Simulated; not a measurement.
## La on V(100): change of the work function

How does La on the hollow site change the work function of V(100) as the layer fills?

Calculated with an electronic-structure code; plane-wave DFT, PBE, built-in PAW, in the first sound run; inputs show where later runs differ.

**1. Starting point**

The cell holds 5 atoms: 5 V. Its edges and angles: a = 3.020 Å, b = 3.020 Å, c = 24.040 Å, α = 90.0°, β = 90.0°, γ = 90.0°. Vacuum lies along c.

**2. The clean slab**

The bare slab comes first, as the zero from which every change is counted. The two lowest layers are held at bulk places and the upper ones relax. The dipole correction removes the false field that a one-sided slab makes across the periodic vacuum, so each face gets a flat vacuum level of its own.

The input, input.yaml:

```yaml
crystal:
  lattice:
    - [3.02, 0.0, 0.0]
    - [0.0, 3.02, 0.0]
    - [0.0, 0.0, 24.04]
  atoms:
    - { symbol: V, position: [0.0, 0.0, 0.3743760399] }
    - { symbol: V, position: [0.5, 0.5, 0.43718802] }
    - { symbol: V, position: [0.0, 0.0, 0.5] }
    - { symbol: V, position: [0.5, 0.5, 0.56281198] }
    - { symbol: V, position: [0.0, 0.0, 0.6256239601] }
kpoints:
  mp_grid: { grid: [10, 10, 1] }
hamiltonian:
  xc: pbe
scf:
  occupations: { method: fermi_dirac, width: 0.1 }
  convergence: { dr2_threshold: 1.0e-08 }
efield:
  axis: 3
  dipole_correction: true
  ramp_position: 0.97
  ramp_width: 0.06
relax:
  f_tol: 0.02
  max_steps: 60
  constraints: [{ sites: [0, 1] }]
output:
  write_potential: true
  write_density: true
  volumetric_format: npy
```

Launch:

```
$ dft run input.yaml --threads 4 --pin off --max-ram 12288MiB --backend cpu --events-out ev --progress --plain --runs-dir out
```

Numbers of over 12 decimals in the logs are rounded to 6 here.

What it wrote:

```text
Engine: dft, aarch64-unknown-linux-gnu
Pseudopotentials: kind: paw
Pseudopotential: V, paw, valence charge 13, recommended cutoff 420 eV (normal), V.paw
Functional definition: PBE
  parameter kappa = 0.804
  parameter beta = 0.066725
  exchange = pbe_x(kappa = kappa, mu = beta*pi^2/3)
  correlation = pbe_c(beta = beta)
Crystal: 5 atoms, lattice volume = 219.254 Å³
Basis set: ecut = 420 eV, 4241 PW (Γ), exchange–correlation on 48×48×324 points (8 copies of the dense FFT grid, shifted against one another)
Bands: 39, of which v1, the nominal top of the filled ones, is band 33 counted from 1 (32 counted from 0)
Symmetry: 8 space group operations
k-points: 21 of 100
Non-local potential: V, projectors of the file, l = 0: 3, l = 1: 2, l = 2: 3, l = 3: 1
PAW form: soft (Blöchl's): semilocal exchange-correlation on the pseudo side does not see the compensation charge
PAW one-centre angular grid: V, 590 points (default); XC on 64 Gauss nodes
Initial density: superposition of atomic densities (neutral atoms: chi_scale 0, normalization atom), corrected by the library's trained network
Initial wavefunctions: pseudopotential atomic-orbital guess
Functional: x = pbe(κ = 0.804, μ = 0.219515), c = pbe(β = 0.066725)
SCF iter   1: F=—  HF=-14559.130738 eV  |F-HF|=—  |Δ(HF+E_count)|=         —  Δρ=6.90e-3  dr2=9.49e-2  ethr=1.77e-3  p=0.000 e·Å  D=2.72e-13 V/Å  ΔV_dip=-0.00 eV  dr2_dipole=1.01e-6  V_vac-E_F(+/−)=3.85/3.85 eV  ⟨swp⟩=7.8  Hψ=3439  notcnv=0
efield: sawtooth ramp at fractional position 0.9700 (set: `efield.ramp_position`, or a place that a band, a saddle search or an elastic batch's reference lends), width 0.0600; the density the first Hamiltonian is built on has a dipole p = 0.000 e·Å; the dipole correction subtracts the counter field D = 2.72e-13 V/Å, which shifts the + side's vacuum level by -0.00 eV against the − side's; the planar-averaged density in the ramp window peaks in size at 2.6e-5 e/Å³
preconditioner: auto → LDOS  [metal: Δε(μ)=0.024 eV  Ē_g=2.393 eV  σ=0.100 eV  W_gap=0.06  n_scr=44 (ndim 8)  ℏωp=12.5 eV  f_vac=0.599  D(μ)=7.81/eV (n_scr^D=62)  β→1.0]
SCF iter   2: F=—  HF=-14559.130802 eV  |F-HF|=—  |Δ(HF+E_count)|=   6.33e-5  Δρ=4.89e-3  dr2=4.38e-2  ethr=1.46e-4  p=-0.000 e·Å  D=-2.65e-5 V/Å  ΔV_dip=0.00 eV  dr2_dipole=1.05e-6  V_vac-E_F(+/−)=3.78/3.78 eV  ⟨swp⟩=3.0  Hψ=1998  notcnv=0
SCF iter   3: F=—  HF=-14559.124895 eV  |F-HF|=—  |Δ(HF+E_count)|=   5.91e-3  Δρ=1.30e-3  dr2=6.98e-3  ethr=6.74e-5  p=-0.000 e·Å  D=-1.39e-5 V/Å  ΔV_dip=0.00 eV  dr2_dipole=1.50e-7  V_vac-E_F(+/−)=3.79/3.79 eV  ⟨swp⟩=2.0  Hψ=1175  notcnv=0
SCF iter   4: F=—  HF=-14559.124922 eV  |F-HF|=—  |Δ(HF+E_count)|=   2.75e-5  Δρ=3.34e-4  dr2=2.82e-4  ethr=1.07e-5  p=-0.000 e·Å  D=-3.69e-6 V/Å  ΔV_dip=0.00 eV  dr2_dipole=4.47e-10  V_vac-E_F(+/−)=3.81/3.81 eV  ⟨swp⟩=1.8  Hψ=903  notcnv=0
SCF iter   5: F=—  HF=-14559.124934 eV  |F-HF|=—  |Δ(HF+E_count)|=   1.17e-5  Δρ=9.96e-5  dr2=7.09e-5  ethr=4.35e-7  p=-0.000 e·Å  D=-3.11e-6 V/Å  ΔV_dip=0.00 eV  dr2_dipole=8.30e-12  V_vac-E_F(+/−)=3.82/3.82 eV  ⟨swp⟩=2.6  Hψ=1424  notcnv=0
SCF iter   6: F=—  HF=-14559.124981 eV  |F-HF|=—  |Δ(HF+E_count)|=   4.66e-5  Δρ=6.07e-5  dr2=1.89e-5  ethr=1.09e-7  p=-0.000 e·Å  D=-1.04e-6 V/Å  ΔV_dip=0.00 eV  dr2_dipole=2.59e-12  V_vac-E_F(+/−)=3.83/3.83 eV  ⟨swp⟩=2.1  Hψ=1071  notcnv=0
SCF iter   7: F=—  HF=-14559.124982 eV  |F-HF|=—  |Δ(HF+E_count)|=   1.22e-6  Δρ=1.52e-5  dr2=1.58e-6  ethr=2.91e-8  p=-0.000 e·Å  D=-4.22e-7 V/Å  ΔV_dip=0.00 eV  dr2_dipole=7.08e-11  V_vac-E_F(+/−)=3.84/3.84 eV  ⟨swp⟩=2.1  Hψ=1086  notcnv=0
SCF iter   8: F=—  HF=-14559.125131 eV  |F-HF|=—  |Δ(HF+E_count)|=   1.50e-4  Δρ=1.20e-5  dr2=3.21e-7  ethr=2.43e-9  p=0.000 e·Å  D=1.34e-8 V/Å  ΔV_dip=-0.00 eV  dr2_dipole=1.20e-11  V_vac-E_F(+/−)=3.84/3.84 eV  ⟨swp⟩=2.5  Hψ=1301  notcnv=0
SCF iter   9: F=—  HF=-14559.125131 eV  |F-HF|=—  |Δ(HF+E_count)|=   1.15e-8  Δρ=2.94e-6  dr2=2.82e-8  ethr=4.94e-10  p=0.000 e·Å  D=2.16e-8 V/Å  ΔV_dip=-0.00 eV  dr2_dipole=4.52e-13  V_vac-E_F(+/−)=3.84/3.84 eV  ⟨swp⟩=2.8  Hψ=1579  notcnv=0
SCF iter  10: F=-14559.125131 eV  HF=-14559.125131 eV  |F-HF|=2.75e-9  |Δ(HF+E_count)|=   3.78e-8  Δρ=1.17e-6  dr2=4.41e-9  ethr=1.54e-11  p=0.000 e·Å  D=2.81e-10 V/Å  ΔV_dip=-0.00 eV  dr2_dipole=1.50e-12  V_vac-E_F(+/−)=3.84/3.84 eV  ⟨swp⟩=10.0  Hψ=5429  notcnv=0
SCF 1 converged in 10 iterations: F = -14559.125131 eV  dr2 = 4.41e-9
  greatest PAW one-centre occupation: 1.000 electrons in one spin orbital (limit 2), on the V atom at site 3 (counted from 0), in its partial waves of l = 0
relax step   1: F+E_penalty+E_count = -14559.12513144 eV  Δ(F+E_penalty+E_count) = +0.000e0 eV  max|allowed force component| = 1.202e0 eV/Å  Δτ_max = 0.0000 Å  (10 SCF iters, accepted)
Initial density: handed on by an earlier stage of this run
Initial wavefunctions: those handed on with the density
SCF iter   1: F=—  HF=-14559.441179 eV  |F-HF|=—  |Δ(HF+E_count)|=         —  Δρ=2.35e-2  dr2=3.48e0  ethr=3.10e-3  p=-0.000 e·Å  D=-2.09e-7 V/Å  ΔV_dip=0.00 eV  dr2_dipole=1.40e-3  V_vac-E_F(+/−)=3.91/3.91 eV  ⟨swp⟩=4.0  Hψ=2039  notcnv=0
efield: sawtooth ramp at fractional position 0.9700 (set: `efield.ramp_position`, or a place that a band, a saddle search or an elastic batch's reference lends), width 0.0600; the density the first Hamiltonian is built on has a dipole p = -0.000 e·Å; the dipole correction subtracts the counter field D = -2.09e-7 V/Å, which shifts the + side's vacuum level by +0.00 eV against the − side's; the planar-averaged density in the ramp window peaks in size at 4.3e-6 e/Å³
preconditioner: auto → LDOS  [metal: Δε(μ)=0.058 eV  Ē_g=2.550 eV  σ=0.100 eV  W_gap=0.14  n_scr=44 (ndim 8)  ℏωp=12.5 eV  f_vac=0.606  D(μ)=6.22/eV (n_scr^D=44)  β→1.0]
SCF iter   2: F=—  HF=-14559.425719 eV  |F-HF|=—  |Δ(HF+E_count)|=   1.55e-2  Δρ=2.54e-2  dr2=4.36e0  ethr=3.10e-3  p=0.031 e·Å  D=2.54e-2 V/Å  ΔV_dip=-0.61 eV  dr2_dipole=6.38e-1  V_vac-E_F(+/−)=3.26/3.87 eV  ⟨swp⟩=2.7  Hψ=1367  notcnv=0
SCF iter   3: F=—  HF=-14559.274074 eV  |F-HF|=—  |Δ(HF+E_count)|=   1.52e-1  Δρ=2.16e-3  dr2=3.70e-2  ethr=3.10e-3  p=0.011 e·Å  D=9.08e-3 V/Å  ΔV_dip=-0.22 eV  dr2_dipole=1.36e-2  V_vac-E_F(+/−)=3.64/3.86 eV  ⟨swp⟩=2.1  Hψ=1156  notcnv=0
SCF iter   4: F=—  HF=-14559.273724 eV  |F-HF|=—  |Δ(HF+E_count)|=   3.50e-4  Δρ=1.82e-3  dr2=1.94e-2  ethr=5.69e-5  p=0.008 e·Å  D=6.58e-3 V/Å  ΔV_dip=-0.16 eV  dr2_dipole=5.61e-3  V_vac-E_F(+/−)=3.69/3.85 eV  ⟨swp⟩=3.0  Hψ=1589  notcnv=0
[...]
SCF iter   6: F=—  HF=-14559.285840 eV  |F-HF|=—  |Δ(HF+E_count)|=   5.20e-7  Δρ=1.10e-4  dr2=4.22e-5  ethr=3.16e-7  p=0.007 e·Å  D=5.42e-3 V/Å  ΔV_dip=-0.13 eV  dr2_dipole=2.68e-6  V_vac-E_F(+/−)=3.70/3.83 eV  ⟨swp⟩=2.0  Hψ=1079  notcnv=0
SCF iter   7: F=—  HF=-14559.285838 eV  |F-HF|=—  |Δ(HF+E_count)|=   2.25e-6  Δρ=2.27e-5  dr2=2.46e-6  ethr=6.49e-8  p=0.006 e·Å  D=5.27e-3 V/Å  ΔV_dip=-0.13 eV  dr2_dipole=1.10e-7  V_vac-E_F(+/−)=3.71/3.83 eV  ⟨swp⟩=2.0  Hψ=1051  notcnv=0
SCF iter   8: F=—  HF=-14559.285997 eV  |F-HF|=—  |Δ(HF+E_count)|=   1.59e-4  Δρ=1.15e-5  dr2=5.36e-7  ethr=3.79e-9  p=0.006 e·Å  D=5.13e-3 V/Å  ΔV_dip=-0.12 eV  dr2_dipole=3.49e-9  V_vac-E_F(+/−)=3.71/3.83 eV  ⟨swp⟩=2.2  Hψ=1172  notcnv=0
SCF iter   9: F=—  HF=-14559.285997 eV  |F-HF|=—  |Δ(HF+E_count)|=   5.58e-8  Δρ=4.81e-6  dr2=7.86e-8  ethr=8.25e-10  p=0.006 e·Å  D=5.08e-3 V/Å  ΔV_dip=-0.12 eV  dr2_dipole=2.75e-9  V_vac-E_F(+/−)=3.71/3.83 eV  ⟨swp⟩=2.1  Hψ=1134  notcnv=0
SCF iter  10: F=—  HF=-14559.285997 eV  |F-HF|=—  |Δ(HF+E_count)|=   7.16e-9  Δρ=2.23e-6  dr2=2.04e-8  ethr=1.21e-10  p=0.006 e·Å  D=5.06e-3 V/Å  ΔV_dip=-0.12 eV  dr2_dipole=2.37e-10  V_vac-E_F(+/−)=3.71/3.83 eV  ⟨swp⟩=2.3  Hψ=1188  notcnv=0
SCF iter  11: F=-14559.285997 eV  HF=-14559.285997 eV  |F-HF|=3.62e-10  |Δ(HF+E_count)|=   2.52e-9  Δρ=4.00e-7  dr2=7.10e-10  ethr=1.54e-11  p=0.006 e·Å  D=5.06e-3 V/Å  ΔV_dip=-0.12 eV  dr2_dipole=2.38e-10  V_vac-E_F(+/−)=3.71/3.83 eV  ⟨swp⟩=9.5  Hψ=5249  notcnv=0
SCF 3 converged in 11 iterations: F = -14559.285997 eV  dr2 = 7.10e-10
relax step   3: F+E_penalty+E_count = -14559.28599706 eV  Δ(F+E_penalty+E_count) = -1.296e-2 eV  max|allowed force component| = 3.842e-2 eV/Å  Δτ_max = 0.0751 Å  (11 SCF iters, accepted)
SCF iter   1: F=—  HF=-14559.286344 eV  |F-HF|=—  |Δ(HF+E_count)|=         —  Δρ=1.15e-3  dr2=1.20e-2  ethr=7.85e-5  p=0.006 e·Å  D=5.06e-3 V/Å  ΔV_dip=-0.12 eV  dr2_dipole=6.20e-4  V_vac-E_F(+/−)=3.71/3.83 eV  ⟨swp⟩=2.0  Hψ=1375  notcnv=0
efield: sawtooth ramp at fractional position 0.9700 (set: `efield.ramp_position`, or a place that a band, a saddle search or an elastic batch's reference lends), width 0.0600; the density the first Hamiltonian is built on has a dipole p = 0.006 e·Å; the dipole correction subtracts the counter field D = 5.06e-3 V/Å, which shifts the + side's vacuum level by -0.12 eV against the − side's; the planar-averaged density in the ramp window peaks in size at 4.9e-6 e/Å³
preconditioner: auto → LDOS  [metal: Δε(μ)=0.023 eV  Ē_g=2.496 eV  σ=0.100 eV  W_gap=0.06  n_scr=44 (ndim 8)  ℏωp=12.5 eV  f_vac=0.609  D(μ)=6.61/eV (n_scr^D=52)  β→1.0]
SCF iter   2: F=—  HF=-14559.286181 eV  |F-HF|=—  |Δ(HF+E_count)|=   1.63e-4  Δρ=1.03e-3  dr2=8.02e-3  ethr=1.85e-5  p=0.005 e·Å  D=4.44e-3 V/Å  ΔV_dip=-0.11 eV  dr2_dipole=4.34e-4  V_vac-E_F(+/−)=3.73/3.83 eV  ⟨swp⟩=1.2  Hψ=993  notcnv=0
SCF iter   3: F=—  HF=-14559.285985 eV  |F-HF|=—  |Δ(HF+E_count)|=   1.96e-4  Δρ=9.61e-5  dr2=3.07e-5  ethr=1.23e-5  p=0.006 e·Å  D=4.83e-3 V/Å  ΔV_dip=-0.12 eV  dr2_dipole=1.43e-6  V_vac-E_F(+/−)=3.72/3.83 eV  ⟨swp⟩=2.0  Hψ=887  notcnv=0
SCF iter   4: F=—  HF=-14559.285974 eV  |F-HF|=—  |Δ(HF+E_count)|=   1.16e-5  Δρ=4.43e-5  dr2=9.08e-6  ethr=4.73e-8  p=0.006 e·Å  D=4.91e-3 V/Å  ΔV_dip=-0.12 eV  dr2_dipole=2.32e-6  V_vac-E_F(+/−)=3.71/3.83 eV  ⟨swp⟩=3.0  Hψ=1491  notcnv=0
SCF iter   5: F=—  HF=-14559.286112 eV  |F-HF|=—  |Δ(HF+E_count)|=   1.38e-4  Δρ=1.58e-5  dr2=1.28e-6  ethr=1.40e-8  p=0.006 e·Å  D=4.95e-3 V/Å  ΔV_dip=-0.12 eV  dr2_dipole=2.46e-7  V_vac-E_F(+/−)=3.71/3.83 eV  ⟨swp⟩=1.8  Hψ=895  notcnv=0
SCF iter   6: F=—  HF=-14559.286112 eV  |F-HF|=—  |Δ(HF+E_count)|=   2.02e-7  Δρ=2.32e-6  dr2=3.74e-8  ethr=1.96e-9  p=0.006 e·Å  D=4.99e-3 V/Å  ΔV_dip=-0.12 eV  dr2_dipole=9.97e-9  V_vac-E_F(+/−)=3.71/3.83 eV  ⟨swp⟩=2.0  Hψ=1046  notcnv=0
SCF iter   7: F=-14559.286112 eV  HF=-14559.286112 eV  |F-HF|=2.26e-9  |Δ(HF+E_count)|=   1.89e-8  Δρ=1.68e-6  dr2=8.00e-9  ethr=1.54e-11  p=0.006 e·Å  D=5.00e-3 V/Å  ΔV_dip=-0.12 eV  dr2_dipole=1.79e-10  V_vac-E_F(+/−)=3.71/3.83 eV  ⟨swp⟩=10.6  Hψ=5846  notcnv=0
SCF 4 converged in 7 iterations: F = -14559.286112 eV  dr2 = 8.00e-9
relax step   4: F+E_penalty+E_count = -14559.28611194 eV  Δ(F+E_penalty+E_count) = -1.149e-4 eV  max|allowed force component| = 5.398e-3 eV/Å  Δτ_max = 0.0083 Å  (7 SCF iters, accepted)
NSCF: frozen V_eff on 21 k-points
the band table was solved once a step of the walk had ended and its energy, with any forces and stress, was formed, with the checks that follow a solve (3658 applications of the Hamiltonian). They found nothing against the state; the energy, forces and stress were not computed again (output.eigenvalues in the input reference)
WARN: The output density's exchange-correlation potential varies sharply where the density is thin. Do not read a vacuum level from v_tot or v_xc, or from such a field of the output density. On a cell that repeats whose density bears no net charge and no dipole along the vacuum's axis use v_es (v_loc + v_h of the components); under efield.dipole_correction with no amplitude use v_es + v_field, which holds any externa [...]
SCF converged after 7 iterations
Free energy (F): -14559.286112 eV
Harris-Foulkes:  -14559.286112 eV  (|F-HF|=2.26e-9)
Internal energy: -14559.060993 eV  (E = F + TS)
E sigma→0 (E₀):  -14559.173552 eV
Entropy (-TS):   -0.225119 eV (-45.024 meV/atom)
Fermi energy:    2.667795 eV
Dipole field:    D = 0.005022 V/Å  (p = 0.006085 e·Å, saw-weighted, corrected)
Work function:   Φ+ = 3.7120 eV   Φ− = 3.8327 eV
Levels:          The Fermi level and band energies are counted from a zero that moves with the ramp; work functions are not
--- Per-component energies (eV) ---
  E_band       = -1636.382248
  E_kinetic    = 1673.473784
  E_local      = -86789.083057  (includes V_loc(G=0)·N_el)
  E_nonlocal   = -223.906236
  E_hartree    = 42756.852484
  E_xc         = -647.392401
  E_vxc        = -820.252230  (∫ρ·V_xc dr)
  E_paw        = -5564.663105  (= ΣΔE_a)
  E_vpaw       = -990.332070  (= ΣTr[D̂ρ^β])
  E_aug_tail   = 0.001344  (compensation charges beyond the density's cutoff)
  E_efield     = 0.000015  (sawtooth field / dipole correction)
  E_vefield    = 0.022072  (∫n·V_field dr)
  E_ewald      = 34235.656179
  E_smearing   = -0.225119  (= −TS)
  E_closure    = -0.000000  (closes the sum)
  Σ components = -14559.286112   (vs F -14559.286112, Δ=0.00e0)
--- Forces (eV/Å), atoms counted from 1 ---
  atom   1  V      0.00000000    -0.00000000     1.20157756
  atom   2  V     -0.00000000    -0.00000000    -1.19869953
  atom   3  V      0.00000000     0.00000000     0.00337291
  atom   4  V     -0.00000000    -0.00000000    -0.00539850
  atom   5  V     -0.00000000    -0.00000000    -0.00085125
  max |Σ_I F_I| component: 1.19e-6 eV/Å
--- Band table (eV; the first three rows and the last of 21) ---
  k-point 0: bands = [... 29 lower, 2.7642, 2.8428, 2.9122, 2.9122, 3.0681, 3.0681, 3.2996, 3.2996, ... 2 higher]
  k-point 1: bands = [... 29 lower, 2.5646, 2.6944, 2.7328, 2.9308, 3.0028, 3.1290, 3.1398, 3.3825, ... 2 higher]
  k-point 2: bands = [... 29 lower, 2.2792, 2.3324, 2.5723, 2.7740, 2.9732, 2.9891, 3.4621, 3.7544, ... 2 higher]
  k-point 20: bands = [... 29 lower, 1.7035, 1.7035, 2.4436, 2.4436, 4.1965, 4.2300, 4.3782, 4.3782, ... 2 higher]
--- Relaxed structure (4 steps of the walk, 4 accepted, 0 SCFs on fresh bases) ---
  F+E_penalty+E_count = -14559.28611194 eV   max|allowed force component| = 5.398e-3 eV/Å
  atoms:
    - { symbol: V, position: [0.0, 0.0, 0.3743760399] }
    - { symbol: V, position: [0.500000, 0.500000, 0.437188] }
    - { symbol: V, position: [-2.8622580214645388e-18, 0, 0.498149] }
    - { symbol: V, position: [0.500000, 0.500000, 0.561616] }
    - { symbol: V, position: [-1.7008497573373328e-17, 0.0, 0.614627] }
```

Wall time 18 s (4 threads of Arm Neoverse V1, shared host); peak memory 0.58 GiB; 71 s of CPU time.

This run has no spin polarisation, although V can carry a moment.

The steps of the relaxation:

```csv
step,energy less that of the first step (eV),largest force component (eV/Å)
1,0.0000,1.2016
2,-0.1479,0.3530
3,-0.1609,0.0384
4,-0.1610,0.0054
```

Forces are held to the 8 operations that the run works with; a distortion that breaks them can't arise in this run.

The atoms that moved most (Å):

```csv
atom,dx,dy,dz,length
V5,0.000,0.000,-0.264,0.264
V3,0.000,0.000,-0.044,0.044
V4,0.000,0.000,-0.029,0.029
```

Final coordinates:

```cif
data_structure
_symmetry_space_group_name_H-M 'P 1'
_symmetry_Int_Tables_number 1
_cell_length_a 3.0200
_cell_length_b 3.0200
_cell_length_c 24.0400
_cell_angle_alpha 90.000
_cell_angle_beta 90.000
_cell_angle_gamma 90.000
_cell_volume 219.25
loop_
_atom_site_label
_atom_site_type_symbol
_atom_site_fract_x
_atom_site_fract_y
_atom_site_fract_z
_atom_site_occupancy
V1 V 0.00000 0.00000 0.37438 1
V2 V 0.50000 0.50000 0.43719 1
V3 V 0.00000 0.00000 0.49815 1
V4 V 0.50000 0.50000 0.56162 1
V5 V 0.00000 0.00000 0.61463 1
```

Numbers from this step:

* energy at zero smearing: -14559.1736 eV
* work function, upper face: 3.712 eV
* work function, lower face: 3.833 eV
* dipole along the normal: 0.006085 e·Å
* step between the vacuum levels: -0.1207 eV

Running mean over 1.51 Å of the planar mean; the ramp of the sawtooth is left out. Table of electron's electrostatic potential energy less the Fermi level by z:

z (Å), electron's electrostatic potential energy less the Fermi level (eV) and a bar from the least value:
```
      3.0       3.83 ##############################
      3.5       3.83 ##############################
      4.0       3.83 ##############################
      4.5       3.83 ##############################
      5.0       3.82 ##############################
      5.5       3.80 ##############################
      6.0       3.75 ##############################
      6.5       3.59 #############################
      7.0       3.14 ############################
      7.5       1.85 ##########################
      8.0      -1.26 ##################
      8.5      -4.91 ##########
      9.0      -7.39 #####
      9.5      -7.87 ####
     10.0      -7.82 ####
     10.5      -7.90 ####
     11.0      -8.10 ###
     11.5      -8.13 ###
     12.0      -7.94 ###
     12.5      -7.74 ####
     13.0      -7.82 ####
     13.5      -8.68 ##
     14.0      -9.45 
     14.5      -9.22 #
     15.0      -6.97 ######
     15.5      -3.27 ##############
     16.0       0.38 ######################
     16.5       2.59 ###########################
     17.0       3.32 #############################
     17.5       3.58 #############################
     18.0       3.67 ##############################
     18.5       3.70 ##############################
     19.0       3.71 ##############################
     19.5       3.71 ##############################
     20.0       3.71 ##############################
     20.5       3.71 ##############################
     21.0       3.71 ##############################
```

The relaxation took 4 steps and lowered the energy by 0.16 eV; the largest force on the free atoms ends at 0.0054 eV/Å.

The work function of the upper face is 3.71 eV.

[end of part 1 of 6]

[Logs are printed without paths, hosts, clocks, repeated set-up lines and the standing remarks that a program may print on its own settings, such as how far it seeks lower states.]

[Hosts, paths, dates, database ids (printed as entryN), source tags and the programs' standing remarks are cut or masked in the printed files.]

[Maps of the electrostatic potential energy from the program leave out the sawtooth potential of an applied field or a dipole correction, so their vacuum need not be flat; planar profiles and work functions include it.]
